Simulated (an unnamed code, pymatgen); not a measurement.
**Powder indexing, worked**

A single-phase powder gives the lines below with Cu Kα (mean) X-rays, λ = 1.54184 Å. Its formula is Mg3RuS.

Simulated with pymatgen: kinematic powder X-ray diffraction, neutral independent atoms without anomalous dispersion, Lorentz-polarisation factor of an unpolarised beam without monochromator; isotropic B of 0.63 Å² (Ru), 0.86 Å² (S) and 0.75 Å² (Mg). Listed are lines of intensity 2 or more between 10° and 150°.

2θ in degrees (relative intensity): 18.994 (17), 26.987 (100), 33.211 (66), 38.536 (67), 43.301 (9.0), 47.676 (37), 55.638 (41), 59.338 (4.4), 62.901 (15), 66.354 (23), 69.718 (13), 76.247 (16), 82.597 (5.5), 85.733 (2.3), 88.856 (8.0), 91.976 (8.2), 95.102 (16), 101.410 (4.3), 107.862 (13), 114.558 (13), 118.038 (8.2), 125.377 (3.1), 129.302 (10), 137.927 (7.9), 142.820 (3.0), 148.341 (14)

**Task.** Index the lines, give the cell and say what the absences tell of the space group.

Take 1/d² = (2 sin θ/λ)² for each line. The values are whole multiples N of one number, 0.045806 Å⁻², so the metric is cubic with N = h² + k² + l².

| 2θ (°) | 1/d² (Å⁻²) | N | hkl | a = d√N (Å) |
| --- | --- | --- | --- | --- |
| 18.994 | 0.04581 | 1 | 100 | 4.6724 |
| 26.987 | 0.09161 | 2 | 110 | 4.6724 |
| 33.211 | 0.13742 | 3 | 111 | 4.6724 |
| 38.536 | 0.18322 | 4 | 200 | 4.6724 |
| 43.301 | 0.22904 | 5 | 210 | 4.6723 |
| 47.676 | 0.27483 | 6 | 211 | 4.6724 |
| 55.638 | 0.36645 | 8 | 220 | 4.6723 |
| 59.338 | 0.41226 | 9 | 221, 300 | 4.6723 |
| 62.901 | 0.45806 | 10 | 310 | 4.6724 |
| 66.354 | 0.50387 | 11 | 311 | 4.6724 |
| 69.718 | 0.54967 | 12 | 222 | 4.6724 |
| 76.247 | 0.64129 | 14 | 321 | 4.6724 |
| 82.597 | 0.73290 | 16 | 400 | 4.6724 |
| 85.733 | 0.77870 | 17 | 322, 410 | 4.6724 |
| 88.856 | 0.82450 | 18 | 411, 330 | 4.6724 |
| 91.976 | 0.87031 | 19 | 331 | 4.6724 |
| 95.102 | 0.91612 | 20 | 420 | 4.6724 |
| 101.410 | 1.00773 | 22 | 332 | 4.6724 |

(The table shows the first 18 lines; the rest index alike.) Cell: a = 4.6724 Å; volume 102.0 Å³.

In the true structure no condition holds for general hkl: the lattice is primitive. The space group sets no further condition on zones or rows. Absences alone leave P23, Pm-3, P432, P-43m and Pm-3m; intensities must choose among them.

In the model, 1 formula unit of Mg3RuS fills the cell, 20.4 Å³ a site, density 3.35 g/cm³.

Structure used (Mg3RuS, Pm-3m (no. 221)):

| site | atom | x | y | z |
| --- | --- | --- | --- | --- |
| 1a | Ru | 0 | 0 | 0 |
| 1b | S | 1/2 | 1/2 | 1/2 |
| 3c | Mg | 1/2 | 1/2 | 0 |

A made-up structure: cell and coordinates come from a PBE relaxation of a made-up starting structure.

Measured cost of the runs behind these results (Mg3RuS), all on 4 threads of Arm Neoverse V2, shared host:

| program | run | level | atoms | k-mesh | cutoff | wall time |
| --- | --- | --- | --- | --- | --- | --- |
| pymatgen | X-ray powder pattern | – | – | – | – | 1.2 s |
| unnamed code | cell relaxation | PBE | 5 | 6×6×6 | 420 eV | 5 s |

[A formula made up here can match a known compound.]
